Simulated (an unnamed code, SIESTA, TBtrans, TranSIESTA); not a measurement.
## Ag(111) with the stacking steps - -: electron transport

A study of how the conductance of Ag(111) with the stacking steps - - changes with the level of theory. The current runs along the third cell vector; the first and last atoms are layers of the leads.

Method: PBE, numerical atomic orbitals (DZP), PseudoDojo norm-conserving files converted to PSML; other levels are named step by step, in the first sound run; inputs show where later runs differ, in SIESTA 5.4.2, TranSIESTA 5.4.2, TBtrans 5.4.2 and the unnamed code.

### 1. Starting point

The cell holds 16 atoms: 16 Ag. Cell: a = 2.934 Å, b = 2.934 Å, c = 38.336 Å, α = 90.0°, β = 90.0°, γ = 60.0°. Regions: left electrode layer, 3 atoms (3 Ag); scattering region, 10 atoms (10 Ag); right electrode layer, 3 atoms (3 Ag). The structure's axis is c.

Coordinates:

```xyz
16
Lattice="2.9345 0.0000 0.0000 1.4672 2.5413 0.0000 0.0000 0.0000 38.3361" Properties=species:S:1:pos:R:3 pbc="T T T"
Ag    0.0000    0.0000    1.1980
Ag    1.4672    0.8471    3.5940
Ag    2.9345    1.6942    5.9900
Ag    0.0000    0.0000    8.3860
Ag    1.4672    0.8471   10.7820
Ag    2.9345    1.6942   13.1780
Ag    1.4672    0.8471   15.5740
Ag    0.0000    0.0000   17.9700
Ag    1.4672    0.8471   20.3660
Ag    2.9345    1.6942   22.7620
Ag    0.0000    0.0000   25.1580
Ag    1.4672    0.8471   27.5540
Ag    2.9345    1.6942   29.9500
Ag    0.0000    0.0000   32.3460
Ag    1.4672    0.8471   34.7421
Ag    2.9345    1.6942   37.1381
```

### 2. The electrode

The half-infinite leads enter through self-energies, which come from the Hamiltonian of one bulk principal layer. This run also gives the lead's Fermi level, to which the junction is matched.

Contents of ELEC.fdf:

```
SystemLabel ELEC
NumberOfAtoms 3
NumberOfSpecies 1
%block ChemicalSpeciesLabel
  1 47 Ag
%endblock ChemicalSpeciesLabel
LatticeConstant 1.0 Ang
%block LatticeVectors
  2.934493 0.000000 0.000000
  1.467247 2.541346 0.000000
  0.000000 0.000000 7.188011
%endblock LatticeVectors
AtomicCoordinatesFormat Ang
%block AtomicCoordinatesAndAtomicSpecies
  0.000000 0.000000 1.198002 1
  1.467247 0.847115 3.594005 1
  2.934493 1.694230 5.990009 1
%endblock AtomicCoordinatesAndAtomicSpecies
XC.Functional GGA
XC.Authors PBE
PAO.BasisSize DZP
PAO.EnergyShift 0.01 Ry
PAO.SplitNorm 0.15
Mesh.Cutoff 300 Ry
ElectronicTemperature 300 K
Spin non-polarized
MaxSCFIterations 200
SCF.MustConverge true
SCF.DM.Tolerance 0.0001
SCF.H.Tolerance 0.001 eV
SCF.Mixer.Method Pulay
SCF.Mixer.Weight 0.05
SCF.Mixer.History 10
WriteMullikenPop 1
%block kgrid.MonkhorstPack
  10 0 0 0.0
  0 10 0 0.0
  0 0 14 0.0
%endblock kgrid.MonkhorstPack
Diag.ParallelOverK true
TS.HS.Save true
TS.DE.Save true
```

Run with:

```console
$ OMP_NUM_THREADS=1 mpirun -n 4 siesta ELEC.fdf > dzp.lead.out
```

What it wrote:

```text
[set-up: chosen lines alone; mixer, timer, moment and ruler lines and repeats of a warning are left out throughout]
                           *  WELCOME TO SIESTA  *
reinit: Reading from file ELEC.fdf
reinit: System Label: ELEC
Semicore shell(s) with  8 electrons included in the valence for Ag
%block PAO.Basis                 # Define Basis set
# WARNING: This information might be incomplete!
Ag                    5                    # Species label, number of l-shells
 n=4   0   1                         # n, l, Nzeta
   2.481
   1.000
 n=5   0   2                         # n, l, Nzeta
   6.899      5.057
   1.000      1.000
 n=4   1   1                         # n, l, Nzeta
   2.799
   1.000
 n=5   1   1                         # n, l, Nzeta
   6.899
   1.000
 n=4   2   2                         # n, l, Nzeta
   4.369      2.859
   1.000      1.000
%endblock PAO.Basis
siesta: System type = bulk
initatomlists: Number of atoms, orbitals, and projectors:      3    57    54
redata: Spin configuration                          = none
redata: Mesh Cutoff                                 =   300.0000 Ry
redata: Max. number of SCF Iter                     =      200
Total number of electrons:    57.000000
siesta: k-grid: Number of k-points = 760
Attempting to read DM from file... Failed...
InitMesh: MESH = 30 x 30 x 80 = 72000
InitMesh: Mesh cutoff (required, used) =   300.000   342.345 Ry
[...]
iscf     Eharris(eV)        E_KS(eV)     FreeEng(eV)     dDmax    Ef(eV) dHmax(eV)
   scf:    1   -12609.992095   -12638.371466   -12638.375308  1.349223 -0.303037 13.182233
   scf:    2   -12645.039118   -12641.787698   -12641.791225  0.179071 -0.604562 11.370322
   scf:    3   -12655.484517   -12651.381116   -12651.382944  0.856052 -1.965038  0.532763
   scf:    4   -12651.155062   -12651.314077   -12651.316139  0.082569 -2.120808  0.960460
   scf:    5   -12651.437263   -12651.393599   -12651.395409  0.107363 -2.164997  0.157018
   scf:    6   -12651.392949   -12651.394383   -12651.396178  0.011278 -2.122913  0.090804
   scf:    7   -12651.394932   -12651.394672   -12651.396470  0.001655 -2.125541  0.065088
   scf:    8   -12651.394975   -12651.394832   -12651.396634  0.001727 -2.126657  0.045880
   scf:    9   -12651.395044   -12651.394978   -12651.396785  0.002716 -2.131169  0.002835
mix: Pulay -- inversion failed, > SVD [rank/size] 3 / 8
   scf:   10   -12651.394978   -12651.394978   -12651.396786  0.000058 -2.131390  0.001565
   scf:   11   -12651.394978   -12651.394978   -12651.396786  0.000017 -2.131394  0.001403
   scf:   12   -12651.394978   -12651.394978   -12651.396786  0.000023 -2.131377  0.001294
   scf:   13   -12651.394978   -12651.394978   -12651.396786  0.000130 -2.131423  0.000028
   scf:   14   -12651.394978   -12651.394978   -12651.396786  0.000000 -2.131423  0.000027
SCF Convergence by DM+H criterion
max |DM_out - DM_in|         :     0.0000003098
max |H_out - H_in|      (eV) :     0.0000267198
SCF cycle converged after 14 iterations
[...]
siesta: E_KS(eV) =           -12651.3950
[...]
Max    0.001372    constrained
[...]
siesta: Final energy (eV):
siesta:  Band Struct. =   -1807.171453
siesta:       Kinetic =    4323.185322
siesta:       Hartree =    2980.725958
siesta:         Edftu =       0.000000
siesta:       Eso     =       0.000000
siesta:    Ext. field =       0.000000
siesta:         Exch. =   -1786.315010
siesta:         Corr. =    -103.403201
siesta:     Bulk bias =       0.000000
siesta:   Exch.-corr. =   -1889.718211
siesta:  Ion-electron =  -10510.199583
siesta:       Ion-ion =   -7555.388464
siesta:       Ekinion =       0.000000
siesta: D3 dispersion =       0.000000
siesta:         Total =  -12651.394978
siesta:         Fermi =      -2.131423
[...]
WARNING: BASIS_ENTHALPY and BASIS_HARRIS_ENTHALPY files are deprecated. They will be removed in future releases.
[...]
Mulliken Atomic Populations:
Atom #   charge [q] valence [e]  Species
     1     0.000044   18.999956  Ag
     2    -0.000089   19.000089  Ag
     3     0.000044   18.999956  Ag
--------------------
 Total     0.000000
[...]
Job completed
Job completed
```

Elapsed: 9.7 s, on 4 MPI ranks of Arm Neoverse V2, shared host; peak memory 0.65 GiB.

This step gave:

```
free energy                                    : -12651.3968 eV
Fermi energy                                   : -2.131 eV
orbitals                                       : 57
largest coupling past the next principal layer : 0 eV
```

SIESTA lists orbital radii in bohr. The longest on the lead's atoms, 6.90 bohr, is 3.65 Å, so two such orbitals overlap up to 7.30 Å; the nearest atoms of layers two apart are 9.73 Å apart. The projectors of the pseudopotentials let the Hamiltonian reach a little farther than the overlap.

A principal layer may touch only the next one. The stored Hamiltonian has no element past the next layer.

### 3. The junction at zero bias, case PBE, DZP

This step: PBE, numerical atomic orbitals (DZP), PseudoDojo norm-conserving files converted to PSML; open system by non-equilibrium Green functions (TranSIESTA 5.4.2).

The scattering region is made self-consistent with the leads attached; the density comes from a contour in the complex plane, and the charge is free to flow in or out.

Contents of DEV.fdf:

```
SystemLabel DEV
NumberOfAtoms 16
NumberOfSpecies 1
%block ChemicalSpeciesLabel
  1 47 Ag
%endblock ChemicalSpeciesLabel
LatticeConstant 1.0 Ang
%block LatticeVectors
  2.934493 0.000000 0.000000
  1.467247 2.541346 0.000000
  0.000000 0.000000 38.336058
%endblock LatticeVectors
AtomicCoordinatesFormat Ang
%block AtomicCoordinatesAndAtomicSpecies
  0.000000 0.000000 1.198002 1
  1.467247 0.847115 3.594005 1
  2.934493 1.694230 5.990009 1
  0.000000 0.000000 8.386013 1
  1.467247 0.847115 10.782016 1
  2.934493 1.694230 13.178020 1
  1.467247 0.847115 15.574024 1
  0.000000 0.000000 17.970027 1
  1.467247 0.847115 20.366031 1
  2.934493 1.694230 22.762034 1
  0.000000 0.000000 25.158038 1
  1.467247 0.847115 27.554042 1
  2.934493 1.694230 29.950045 1
  0.000000 0.000000 32.346049 1
  1.467247 0.847115 34.742052 1
  2.934493 1.694230 37.138056 1
%endblock AtomicCoordinatesAndAtomicSpecies
XC.Functional GGA
XC.Authors PBE
PAO.BasisSize DZP
PAO.EnergyShift 0.01 Ry
PAO.SplitNorm 0.15
Mesh.Cutoff 300 Ry
ElectronicTemperature 300 K
Spin non-polarized
MaxSCFIterations 200
SCF.MustConverge true
SCF.DM.Tolerance 0.002
SCF.H.Tolerance 0.03 eV
TS.SCF.DM.Tolerance 0.0001
TS.SCF.H.Tolerance 2.205e-04 Ry
SCF.Mixer.Method Pulay
SCF.Mixer.Weight 0.05
SCF.Mixer.History 10
WriteMullikenPop 1
%block kgrid.MonkhorstPack
  10 0 0 0.0
  0 10 0 0.0
  0 0 2 0.0
%endblock kgrid.MonkhorstPack
%block TS.Elecs
  Left
  Right
%endblock TS.Elecs
%block TS.Elec.Left
  HS ELEC.TSHS
  DM-init bulk
  chemical-potential Left
  semi-inf-direction -A3
  electrode-position 1
  bulk true
  Eta 0.0001 eV
  Out-of-core true
  tbt.Out-of-core false
%endblock TS.Elec.Left
%block TS.Elec.Right
  HS ELEC.TSHS
  DM-init bulk
  chemical-potential Right
  semi-inf-direction +A3
  electrode-position end -1
  bulk true
  Eta 0.0001 eV
  Out-of-core true
  tbt.Out-of-core false
%endblock TS.Elec.Right
%block TS.ChemPots
  Left
  Right
%endblock TS.ChemPots
%block TS.ChemPot.Left
  mu V/2
  contour.eq
    begin
      C-Left
      T-Left
    end
%endblock TS.ChemPot.Left
%block TS.Contour.C-Left
  part circle
  from -110.0 eV + V/2 to -10 kT + V/2
  points 40
  method g-legendre
%endblock TS.Contour.C-Left
%block TS.Contour.T-Left
  part tail
  from prev to inf
  points 10
  method g-fermi
%endblock TS.Contour.T-Left
%block TS.ChemPot.Right
  mu -V/2
  contour.eq
    begin
      C-Right
      T-Right
    end
%endblock TS.ChemPot.Right
%block TS.Contour.C-Right
  part circle
  from -110.0 eV - V/2 to -10 kT - V/2
  points 40
  method g-legendre
%endblock TS.Contour.C-Right
%block TS.Contour.T-Right
  part tail
  from prev to inf
  points 10
  method g-fermi
%endblock TS.Contour.T-Right
TS.Elecs.Neglect.Principal true
TS.Contours.Eq.Pole 2.5 eV
%block TS.Contours.nEq
  neq
%endblock TS.Contours.nEq
%block TS.Contour.nEq.neq
  part line
  from -|V|/2 - 5 kT to |V|/2 + 5 kT
  delta 0.02 eV
  method mid-rule
%endblock TS.Contour.nEq.neq
Diag.ParallelOverK true
SaveElectrostaticPotential true
DM.UseSaveDM true
SolutionMethod transiesta
TS.Voltage 0 eV
TS.SCF.dQ.Converge false
TS.Contours.nEq.Eta 0.005 eV
```

Run with:

```console
$ OMP_NUM_THREADS=1 mpirun -n 4 siesta DEV.fdf > dzp.scf0.out
```

What it wrote:

```text
[set-up: chosen lines alone; mixer, timer, moment and ruler lines and repeats of a warning are left out throughout]
                           *  WELCOME TO SIESTA  *
reinit: Reading from file DEV.fdf
reinit: System Label: DEV
Semicore shell(s) with  8 electrons included in the valence for Ag
# WARNING: This information might be incomplete!
siesta: System type = bulk
initatomlists: Number of atoms, orbitals, and projectors:     16   304   288
redata: Spin configuration                          = none
redata: Mesh Cutoff                                 =   300.0000 Ry
redata: Max. number of SCF Iter                     =      200
Total number of electrons:   304.000000
siesta: k-grid: Number of k-points = 116
Electrode: Left has very few k-points in the semi-infinite direction, at least 20 is recommended.
ts: Voltage                                         =    0.0000 Volts
ts: Electronic temperature                          =  300.000000 K
ts: Solution method                                 =    BTD
ts:           >> Electrodes <<
ts: >> Left
ts:   Semi-infinite direction for electrode         = negative wrt. E3
ts:   Chemical shift                                =    0.000000 eV
ts:   Electronic temperature                        =  300.000000 K
ts:   Bulk H, S in electrode region                 =    T
ts: >> Right
ts:   Semi-infinite direction for electrode         = positive wrt. E3
ts:   Chemical shift                                =    0.000000 eV
ts:   Electronic temperature                        =  300.000000 K
ts:   Bulk H, S in electrode region                 =    T
ts:            >> Residual contour <<
ts:    Number of poles                              =   16
ts:          >> Equilibrium contour <<
 Left principal cell is perfect!
 Right principal cell is perfect!
Attempting to read DM, EDM from TSDE file... Failed...
Attempting to read DM from file... Failed...
transiesta: Initialization run using siesta
InitMesh: MESH = 30 x 30 x 400 = 360000
InitMesh: Mesh cutoff (required, used) =   300.000   300.890 Ry
[...]
iscf     Eharris(eV)        E_KS(eV)     FreeEng(eV)     dDmax    Ef(eV) dHmax(eV)
   scf:    1   -67251.794088   -67404.136850   -67404.159641  1.394989 -0.314959 16.420976
   scf:    2   -67375.114881   -67402.654594   -67402.674303  0.203765 -0.515252 94.806067
   scf:    3   -67392.087257   -67397.505714   -67397.525366  0.004029 -0.481419104.157897
   scf:    4   -67477.656895   -67454.325175   -67454.341179  0.420344 -1.662225 17.180895
   scf:    5   -67476.013355   -67471.426070   -67471.436073  0.473297 -3.058802 28.973210
   scf:    6   -67474.076389   -67472.896900   -67472.907215  0.021588 -3.095516 19.765886
   scf:    7   -67474.410308   -67474.045964   -67474.056656  0.016003 -3.099889  3.746132
   scf:    8   -67474.088703   -67474.085818   -67474.096627  0.001689 -3.103333  0.287001
   scf:    9   -67474.017630   -67474.062542   -67474.073263  0.001709 -3.097996  2.825429
   scf:   10   -67471.339770   -67473.257353   -67473.268657  0.027176 -3.233178 16.334950
   scf:   11   -67473.756376   -67473.518776   -67473.529933  0.011127 -3.240266 13.681392
   scf:   12   -67474.231737   -67474.081283   -67474.091960  0.021941 -3.238572  2.233545
   scf:   13   -67474.100242   -67474.093705   -67474.104326  0.001504 -3.247935  0.782801
   scf:   14   -67474.095471   -67474.095487   -67474.106080  0.002723 -3.250755  0.028240
   scf:   15   -67474.095482   -67474.095503   -67474.106090  0.001542 -3.256152  0.092491
   scf:   16   -67474.095559   -67474.095544   -67474.106122  0.000696 -3.257690  0.012104
SCF Convergence by DM+H criterion
max |DM_out - DM_in|         :     0.0006963731
max |H_out - H_in|      (eV) :     0.0121041182
SCF cycle converged after 16 iterations
[...]
*  WELCOME TO TRANSIESTA  *
[...]
transiesta: Initializing bulk DM in electrodes.
[...]
transiesta: Charge distribution, target =    304.00000
Total charge                  [Q]  :    303.99779
Device                        [D]  :    189.72654
Left                          [E1] :    56.72443
Left                 / device [C1] :     0.27339
Right                         [E2] :    56.72443
Right                / device [C2] :     0.27342
Other                         [O]  :      0.27557
Excess charge                [dQ]  : -2.21440E-03
ts-q:         D        E1        C1        E2        C2         dQ
ts-q:   189.682    56.724     0.226    56.724     0.241 -0.128E+00
[...]
iscf     Eharris(eV)        E_KS(eV)     FreeEng(eV)     dDmax    Ef(eV) dHmax(eV)
ts-scf:    1   -75796.631150   -75798.449565   -75798.449565  0.025679 -3.257690  2.437710
ts-q:   189.693    56.724     0.391    56.724     0.272  0.792E-01
ts-scf:    2   -75800.484181   -75800.166521   -75800.166521  0.088772 -3.257690 15.828034
ts-q:   189.784    56.724     0.344    56.724     0.329  0.182E+00
ts-scf:    3   -75803.103043   -75802.016779   -75802.016779  0.041257 -3.257690  5.973022
ts-q:   189.801    56.724     0.337    56.724     0.296  0.158E+00
ts-scf:    4   -75800.669333   -75801.415918   -75801.415918  0.017220 -3.257690  5.531677
ts-q:   189.727    56.724     0.274    56.724     0.277  0.331E-02
ts-scf:    5   -75798.259520   -75800.044249   -75800.044249  0.031201 -3.257690  0.399081
ts-q:   189.727    56.724     0.274    56.724     0.272 -0.256E-02
ts-scf:    6   -75799.868040   -75799.960065   -75799.960065  0.002454 -3.257690  0.149825
ts-q:   189.726    56.724     0.272    56.724     0.273 -0.389E-02
ts-scf:    7   -75799.934800   -75799.948303   -75799.948303  0.000859 -3.257690  0.042463
ts-q:   189.726    56.724     0.273    56.724     0.274 -0.246E-02
ts-scf:    8   -75800.029199   -75799.987967   -75799.987967  0.000563 -3.257690  0.011809
ts-q:   189.726    56.724     0.274    56.724     0.274 -0.255E-02
ts-scf:    9   -75800.012494   -75800.000281   -75800.000281  0.000175 -3.257690  0.022421
ts-q:   189.726    56.724     0.274    56.724     0.274 -0.210E-02
ts-scf:   10   -75800.030203   -75800.014999   -75800.014999  0.000168 -3.257690  0.009228
ts-q:   189.725    56.724     0.274    56.724     0.273 -0.310E-02
ts-scf:   11   -75799.991712   -75800.003936   -75800.003936  0.000485 -3.257690  0.068378
ts-q:   189.726    56.724     0.274    56.724     0.274 -0.257E-02
ts-scf:   12   -75800.021666   -75800.012538   -75800.012538  0.000422 -3.257690  0.018960
ts-q:   189.726    56.724     0.274    56.724     0.274 -0.235E-02
ts-scf:   13   -75800.017850   -75800.015075   -75800.015075  0.000112 -3.257690  0.001740
ts-q:   189.726    56.724     0.274    56.724     0.274 -0.235E-02
ts-scf:   14   -75800.013748   -75800.014413   -75800.014413  0.000017 -3.257690  0.001929
SCF Convergence by DM+H criterion
max |DM_out - DM_in|         :     0.0000165134
max |H_out - H_in|      (eV) :     0.0019294757
     Q(TS) - Q(dev)          :    -0.0023509473
SCF cycle converged after 14 iterations
[...]
siesta: E_KS(eV) =           -67474.0416
[...]
Max    0.082346    constrained
[...]
Max    0.046542    constrained
[...]
transiesta: Charge distribution, target =    304.00000
Total charge                  [Q]  :    303.99765
Device                        [D]  :    189.72560
Left                          [E1] :    56.72443
Left                 / device [C1] :     0.27372
Right                         [E2] :    56.72443
Right                / device [C2] :     0.27390
Other                         [O]  :      0.27557
Excess charge                [dQ]  : -2.35095E-03
[...]
siesta: Final energy (eV):
siesta:  Band Struct. =   -9975.541778
siesta:       Kinetic =   23057.385279
siesta:       Hartree =   15560.069759
siesta:         Edftu =       0.000000
siesta:       Eso     =       0.000000
siesta:    Ext. field =       0.000000
siesta:         Exch. =   -9527.085004
siesta:         Corr. =    -551.482894
siesta:     Bulk bias =       0.000000
siesta:   Exch.-corr. =  -10078.567898
siesta:  Ion-electron =  -55717.754493
siesta:       Ion-ion =  -40295.174294
siesta:       Ekinion =       0.000000
siesta: D3 dispersion =       0.000000
siesta:         Total =  -67474.041647
ts:         E-dN  =       0.000000
ts:     Band Stru =   -6231.246390
ts:       Kinetic =   14413.787572
ts:      Ion-elec =  -55400.129552
ts:         Total =  -75800.014413
siesta:         Fermi =      -3.257690
siesta: Atomic forces (eV/Ang):
siesta:      1   -0.000000   -0.000000   -0.000605
siesta:      2   -0.000000    0.000000   -0.001041
siesta:      3   -0.000002   -0.000000    0.077545
siesta:      4   -0.000000   -0.000001    0.046542
siesta:      5   -0.000001    0.000001    0.013733
siesta:      6   -0.000017   -0.000008    0.002755
siesta:      7   -0.000001    0.000000   -0.000075
siesta:      8    0.000018    0.000009   -0.002270
siesta:      9   -0.000001    0.000000   -0.013139
siesta:     10    0.000001    0.000002   -0.002627
siesta:     11   -0.000000   -0.000001   -0.000431
siesta:     12   -0.000001    0.000000   -0.001621
siesta:     13    0.000001    0.000001   -0.037074
siesta:     14    0.000003    0.000001   -0.082346
siesta:     15   -0.000001   -0.000000    0.000132
siesta:     16    0.000000    0.000001    0.000520
siesta: ----------------------------------------
siesta:    Tot   -0.000001    0.000006   -0.000004
[...]
WARNING: BASIS_ENTHALPY and BASIS_HARRIS_ENTHALPY files are deprecated. They will be removed in future releases.
[...]
Mulliken Atomic Populations:
Atom #   charge [q] valence [e]  Species
     1     0.000044   18.999956  Ag
     2    -0.000096   19.000096  Ag
     3     0.000977   18.999023  Ag
     4    -0.002550   19.002550  Ag
     5     0.007400   18.992600  Ag
     6    -0.012122   19.012122  Ag
     7     0.014642   18.985358  Ag
     8    -0.012132   19.012132  Ag
     9     0.007397   18.992603  Ag
    10    -0.002034   19.002034  Ag
    11     0.000065   18.999935  Ag
    12     0.000169   18.999831  Ag
    13    -0.000245   19.000245  Ag
    14     0.000874   18.999126  Ag
    15    -0.000083   19.000083  Ag
    16     0.000044   18.999956  Ag
--------------------
 Total     0.002351
[...]
Job completed
Job completed
```

Wall time 1.9 min (4 MPI ranks); peak memory 0.9 GiB.

This step gave:

| Item | Value |
| --- | --- |
| orbitals | 304 |
| excess charge of the open region | -0.00235 e |

The open region is not held to a fixed charge; it ends 0.0024 electron under neutrality, which is small.

(Part 1 of 4 ends here.)

[Logs are printed without paths, hosts, clocks, repeated set-up lines and the standing remarks that a program may print on its own settings, such as how far it seeks lower states.]

[Hosts, paths, dates, database ids (printed as entryN), source tags and the programs' standing remarks are cut or masked in the printed files.]

[The hand estimate by Mott's formula is printed only where it lies within 25 % of the full integral.]
